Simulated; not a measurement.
# Optical response of NbAs

What colour and refractive index does NbAs have at this level of theory?

Calculated with an electronic-structure code; DFT, PBE, plane-wave PAW, default files, scalar-relativistic, independent-particle optical response without local fields.

### 1. The structure

It takes space group I4_1md (No. 109, tetragonal). Conventional cell: a = 3.452 Å, b = 3.452 Å, c = 11.680 Å, α = 90.00°, β = 90.00°, γ = 90.00°. Nearest to Nb lie 6 As at 2.60 to 2.63 Å. Nearest to As lie 6 Nb at 2.60 to 2.63 Å. Farther neighbours are not listed.

### 2. Ground state and bands

First the ground state: is it a metal or has it a gap?

This step: DFT, PBE, plane-wave PAW, default files, scalar-relativistic, ground state.

Contents of input.yaml:

```yaml
crystal:
  lattice:
    - [-1.72585, 1.72585, 5.84]
    - [1.72585, -1.72585, 5.84]
    - [1.72585, 1.72585, -5.84]
  atoms:
    - { symbol: Nb, position: [0.5, 0.0, 0.5] }
    - { symbol: Nb, position: [0.75, 0.75, 0.0] }
    - { symbol: As, position: [0.916, 0.416, 0.5] }
    - { symbol: As, position: [0.166, 0.166, 0.0] }
kpoints:
  mp_grid: { grid: [9, 9, 9] }
  band_path:
    path:
      - [[0.0, 0.0, 0.0], [-0.5, 0.5, 0.0], [-0.5, 0.5, -0.0436667], [-0.27183335, 0.27183335, -0.27183335], [0.0, 0.0, 0.0], [0.5, 0.5, -0.5], [0.27183335, 0.72816665, -0.72816665], [0.0, 0.5, -0.5], [-0.25, 0.75, -0.25], [0.0436667, 0.9563333, -0.5], [0.5, 0.5, -0.5]]
      - [[-0.5, 0.5, 0.0], [-0.25, 0.75, -0.25]]
    npoints: 5
scf:
  occupations: { method: fermi_dirac, width: 0.05 }
  n_extra_bands: 8
hamiltonian:
  xc: pbe
  pseudopotentials: { kind: paw }
output:
  forces: true
  stress: true
  populations: true
  write_bands: true
  write_density: true
  write_potential: true
  elf: true
  volumetric_format: npy
```

The run is started by

```
$ dft run input.yaml --threads 4 --pin off --max-ram 8192MiB --backend cpu --events-out ev --progress --plain --runs-dir out
```

Numbers of over 12 decimals in the logs are rounded to 6 here.

What it wrote:

```text
basis.fft_grid_basis auto: the FFT boxes are laid along the combinations [[1, -1, 0], [0, 1, 0], [1, 0, 1]] of the cell's own vectors, 4.881, 6.330 and 3.452 Å long. The dense box has 36×45×24 points. Along the cell's own vectors, as sized, it would have 45×45×45, 2.34 times as many. Of the 8 symmetry operations that the crystal satisfies within crystal.symmetry.tolerance (time reversal apart; of a slab, those that k [...]
scf.n_extra_bands = 8 over 28 filled bands (N_el = 56.0): the run solves 36 bands
Engine: dft, x86_64-unknown-linux-gnu
Pseudopotentials: kind: paw
Pseudopotential: Nb, paw, valence charge 13, recommended cutoff 420 eV (normal), Nb.paw
Pseudopotential: As, paw, valence charge 15, recommended cutoff 420 eV (normal), As.paw
Functional definition: PBE
  parameter kappa = 0.804
  parameter beta = 0.066725
  exchange = pbe_x(kappa = kappa, mu = beta*pi^2/3)
  correlation = pbe_c(beta = beta)
Crystal: 4 atoms, lattice volume = 69.579 Å³
Basis set: ecut = 420 eV, 1371 PW (Γ), FFT grids on a1−a2, a2, a1+a3, exchange–correlation on 72×90×48 points (8 copies of the dense FFT grid, shifted against one another)
Bands: 36, of which v1, the nominal top of the filled ones, is band 28 counted from 1 (27 counted from 0)
Symmetry: 8 space group operations
Space group: I41md (ITA 109), of the structure as read, at distance tolerance 4.1e-5 Å
k-points: 75 of 729 (time reversal used)
Non-local potential: Nb, projectors of the file, l = 0: 3, l = 1: 2, l = 2: 2, l = 3: 1
Non-local potential: As, projectors of the file, l = 0: 2, l = 1: 2, l = 2: 3, l = 3: 1
PAW form: soft (Blöchl's): semilocal exchange-correlation on the pseudo side does not see the compensation charge
PAW one-centre angular grid: Nb, 590 points (default); XC on 64 Gauss nodes
PAW one-centre angular grid: As, 590 points (default); XC on 64 Gauss nodes
Initial density: superposition of atomic densities (neutral atoms: chi_scale 0, normalization atom), corrected by the library's trained network
Initial wavefunctions: pseudopotential atomic-orbital guess
Functional: x = pbe(κ = 0.804, μ = 0.219515), c = pbe(β = 0.066725)
SCF iter   1: F=—  HF=-18819.579232 eV  |F-HF|=—  |Δ(HF+E_count)|=         —  Δρ=7.13e-3  dr2=2.38e-2  ethr=1.77e-3  ⟨swp⟩=5.8  Hψ=10897  notcnv=0  defer=12
preconditioner: auto → Kerker (q_TF=auto, 2.631 Å⁻¹)  [metal: Δε(μ)=0.082 eV  Ē_g=7.620 eV  σ=0.050 eV  W_gap=0.39  n_scr=24 (ndim 8)  ℏωp=19.9 eV  f_vac=0.000  D(μ)=0.89/eV (n_scr^D=2)]
SCF iter   2: F=—  HF=-18819.578992 eV  |F-HF|=—  |Δ(HF+E_count)|=   2.39e-4  Δρ=4.27e-3  dr2=8.78e-3  ethr=4.25e-5  ⟨swp⟩=1.0  Hψ=3300  notcnv=0  defer=24
SCF iter   3: F=—  HF=-18819.579444 eV  |F-HF|=—  |Δ(HF+E_count)|=   4.52e-4  Δρ=5.74e-4  dr2=1.95e-4  ethr=1.57e-5  ⟨swp⟩=2.2  Hψ=3556  notcnv=0  defer=24
SCF iter   4: F=—  HF=-18819.579330 eV  |F-HF|=—  |Δ(HF+E_count)|=   1.14e-4  Δρ=3.09e-4  dr2=5.44e-5  ethr=3.48e-7  ⟨swp⟩=2.0  Hψ=4436  notcnv=0  defer=24
SCF iter   5: F=—  HF=-18819.579328 eV  |F-HF|=—  |Δ(HF+E_count)|=   2.20e-6  Δρ=7.24e-5  dr2=4.29e-6  ethr=9.71e-8  ⟨swp⟩=2.2  Hψ=3483  notcnv=0  defer=24
SCF iter   6: F=—  HF=-18819.579327 eV  |F-HF|=—  |Δ(HF+E_count)|=   5.88e-7  Δρ=1.63e-5  dr2=2.27e-7  ethr=7.66e-9  ⟨swp⟩=2.0  Hψ=4531  notcnv=0  defer=24
SCF iter   7: F=-18819.579327 eV  HF=-18819.579327 eV  |F-HF|=1.03e-9  |Δ(HF+E_count)|=   1.50e-8  Δρ=3.85e-6  dr2=1.30e-8  ethr=1.79e-10  ⟨swp⟩=10.8  Hψ=16394  notcnv=0
SCF 1 converged in 7 iterations: F = -18819.579327 eV  dr2 = 1.30e-8
  greatest PAW one-centre occupation: 0.999 electrons in one spin orbital (limit 2), on the As atom at site 3 (counted from 0), in its partial waves of l = 2
NSCF: frozen V_eff on 57 k-points
SCF converged after 7 iterations
Free energy (F): -18819.579327 eV
Harris-Foulkes:  -18819.579327 eV  (|F-HF|=1.03e-9)
Internal energy: -18819.571764 eV  (E = F + TS)
E sigma→0 (E₀):  -18819.575546 eV
Entropy (-TS):   -0.007563 eV (-1.891 meV/atom)
Fermi energy:    16.320558 eV
--- Per-component energies (eV) ---
  E_band       = -484.168155
  E_kinetic    = 999.063583
  E_local      = -4331.990011  (includes V_loc(G=0)·N_el)
  E_nonlocal   = -1101.126383
  E_hartree    = 2145.475576
  E_xc         = -512.207442
  E_vxc        = -588.362935  (∫ρ·V_xc dr)
  E_paw        = -9818.535197  (= ΣΔE_a)
  E_vpaw       = 247.296739  (= ΣTr[D̂ρ^β])
  E_aug_tail   = 0.000027  (compensation charges beyond the density's cutoff)
  E_ewald      = -6200.251917
  E_smearing   = -0.007563  (= −TS)
  E_closure    = 0.000000  (closes the sum)
  Σ components = -18819.579327   (vs F -18819.579327, Δ=0.00e0)
--- Forces (eV/Å), atoms counted from 1 ---
  atom   1  Nb     0.00000000     0.00000000    -0.29414291
  atom   2  Nb    -0.00000000     0.00000000    -0.29414291
  atom   3  As     0.00000000    -0.00000000     0.29413462
  atom   4  As    -0.00000000     0.00000000     0.29413462
  max |Σ_I F_I| component: 1.66e-5 eV/Å
--- Stress (GPa, compression-positive) ---
        3.029070       0.000000      -0.000000
        0.000000       3.029070      -0.000000
       -0.000000       0.000000       3.872947
  P = ⅓ Tr σ = 3.3104 GPa (33.104 kbar)
--- Band table (eV; the first three rows and the last of 75) ---
  k-point 0: bands = [... 24 lower, 14.2762, 14.6359, 14.9216, 14.9216, 17.0293, 17.6047, 18.7182, 19.3143, ... 4 higher]
  k-point 1: bands = [... 24 lower, 13.9231, 14.5275, 15.1121, 15.2716, 16.6448, 17.0964, 18.7500, 18.8349, ... 4 higher]
  k-point 2: bands = [... 24 lower, 13.3650, 14.5888, 15.4813, 15.7234, 16.4047, 17.0168, 18.1066, 19.0627, ... 4 higher]
  k-point 74: bands = [... 24 lower, 13.6663, 14.2451, 15.1922, 15.9412, 16.9604, 17.9367, 17.9732, 18.3319, ... 4 higher]
--- Löwdin populations: 4 sites ---
  site symbol       q [e]
     0     Nb     12.8774
     1     Nb     12.8774
     2     As     15.0207
     3     As     15.0207
  spilling = 0.003638 (of n_electrons = 56.000000)
```

Wall time 3.3 s (4 threads of Intel Xeon 6975P-C (Granite Rapids), shared host); peak memory 0.53 GiB.

In the SCF lines HF is the Harris–Foulkes energy and dr2 the Hartree energy of the density residual, in eV; the loop may stop once dr2 is under the threshold and the program's other checks hold. Hψ counts applications of the Hamiltonian.

This step gave:

- free energy: -18819.5793 eV
- Fermi energy: 16.32 eV
- electrons: 56
- symmetry operations: 8
- pressure: 3.310 GPa
- volume: 69.58 Å³
- gap on the path: 0 eV

There are states at the Fermi level within the smearing, so the occupations stay smeared and the carriers get a Drude term. The cell is left with a pressure of 3.3 GPa and forces up to 0.29 eV/Å, as it stands unrelaxed at this level.

Electronic bands along the path, in eV, zero at the Fermi level; # counts the bands kept:

```
          point     #7     #8     #9    #10   #11   #12   #13   #14
              Γ  -2.04  -1.69  -1.40  -1.40  0.71  1.28  2.40  2.99
0.60 of the way  -3.31  -2.23  -0.76  -0.67  0.52  1.57  1.66  2.97
              X  -2.82  -2.82  -0.60  -0.60  2.40  2.40  2.68  2.68
0.40 of the way  -2.81  -2.81  -0.61  -0.61  2.38  2.38  2.69  2.69
              Y  -2.79  -2.79  -0.64  -0.64  2.28  2.28  2.69  2.69
0.40 of the way  -2.70  -2.56  -1.03  -0.76  1.36  2.17  2.35  2.50
              S  -2.20  -2.11  -1.47  -0.17  0.17  1.43  2.00  2.43
0.40 of the way  -1.93  -1.58  -1.37  -0.54  0.19  0.92  1.46  2.35
              Γ  -2.04  -1.69  -1.40  -1.40  0.71  1.28  2.40  2.99
0.60 of the way  -2.38  -2.16  -0.82  -0.82  0.82  1.16  2.24  2.24
              Z  -2.53  -2.53  -0.53  -0.53  0.98  0.98  1.90  1.90
0.40 of the way  -2.61  -1.77  -1.64  -0.08  0.26  1.29  1.81  2.65
             S1  -2.20  -2.11  -1.47  -0.17  0.17  1.43  2.00  2.43
0.60 of the way  -2.21  -1.94  -1.45  -0.03  0.00  1.24  2.10  2.32
              N  -2.21  -1.89  -1.42  -0.07  0.04  1.15  2.12  2.27
0.40 of the way  -2.56  -2.44  -1.05  -0.83  0.85  1.92  2.25  2.76
              P  -2.85  -2.85  -0.59  -0.59  2.41  2.41  2.63  2.63
0.40 of the way  -2.84  -2.83  -0.62  -0.57  2.38  2.39  2.63  2.68
             Y1  -2.79  -2.79  -0.64  -0.64  2.28  2.28  2.69  2.69
0.40 of the way  -2.63  -2.63  -1.02  -1.02  1.51  1.51  2.30  2.30
              Z  -2.53  -2.53  -0.53  -0.53  0.98  0.98  1.90  1.90
      jump to X  -2.82  -2.82  -0.60  -0.60  2.40  2.40  2.68  2.68
0.40 of the way  -2.83  -2.83  -0.60  -0.60  2.40  2.40  2.67  2.67
              P  -2.85  -2.85  -0.59  -0.59  2.41  2.41  2.63  2.63
```

Valence density in the ac plane of the conventional cell at fractional y = 0.000, with atoms of Nb and As within 0.2 Å of it. It is the smooth field of the valence electrons, not physical close to the nuclei.

Values in e/Å³, 24 rows by 14 columns, each cell a mean:
```
 3  2  1  1  0  0  0  0  0  0  0  1  1  2
24 14  4  1  0  0  0  0  0  0  1  2  7 18
16 10  3  1  0  0  0  0  0  0  0  1  5 12
 1  1  1  0  0  0  0  0  0  0  0  0  1  1
 0  0  0  0  0  0  0  0  0  0  0  0  0  0
 0  0  0  0  0  0  0  0  0  0  0  0  0  0
 0  0  0  0  1  1  3  3  2  1  1  0  0  0
 0  0  0  1  2  7 18 24 14  4  1  0  0  0
 0  0  0  1  1  5 13 16 10  3  1  0  0  0
 0  0  0  0  1  1  1  1  1  1  0  0  0  0
 3  2  1  1  0  0  0  0  0  0  0  1  2  3
 5  5  4  2  1  0  0  0  0  0  1  2  4  5
 5  4  3  1  0  0  0  0  0  0  1  2  4  5
 2  1  1  0  0  0  0  0  0  0  0  0  1  1
 0  0  0  0  0  0  0  0  0  0  0  0  0  0
 0  0  0  0  0  0  0  0  0  0  0  0  0  0
 0  0  0  0  1  2  3  3  2  1  1  0  0  0
 0  0  0  1  2  4  5  5  5  4  2  1  0  0
 0  0  0  1  2  4  5  5  4  3  1  0  0  0
 0  0  0  0  1  1  2  2  1  1  0  0  0  0
 0  0  0  0  0  0  0  0  0  0  0  0  0  0
 0  0  0  0  0  0  0  0  0  0  0  0  0  0
 0  0  0  0  0  0  0  0  0  0  0  0  0  0
 0  0  0  0  0  0  0  0  0  0  0  0  0  0
```

Electrostatic potential energy in the ac plane of the conventional cell at fractional y = 0.000, with atoms of Nb and As within 0.2 Å of it. With pseudopotentials it is smooth inside the atoms' cores, unlike the true potential.

Ten even steps from '0' (-58 eV) to '9' (20 eV), each cell a mean:
```
77789999999877
99878999998799
99778999998789
77889999999877
99999999999999
99999988999999
99988778778999
99987999987899
99987899977899
88888777778888
33578999998643
00157999987400
00258999987410
55789999998865
99999999999999
99999888889999
99987433357899
99874000015799
99874100025899
99988655578999
99999999999999
99999999999999
99999999999999
89999999999999
```

(Part 1 of 2 ends here.)

[Logs are printed without paths, hosts, clocks, repeated set-up lines and the standing remarks that a program may print on its own settings, such as how far it seeks lower states.]

[Hosts, paths, dates, database ids (printed as entryN), source tags and the programs' standing remarks are cut or masked in the printed files.]
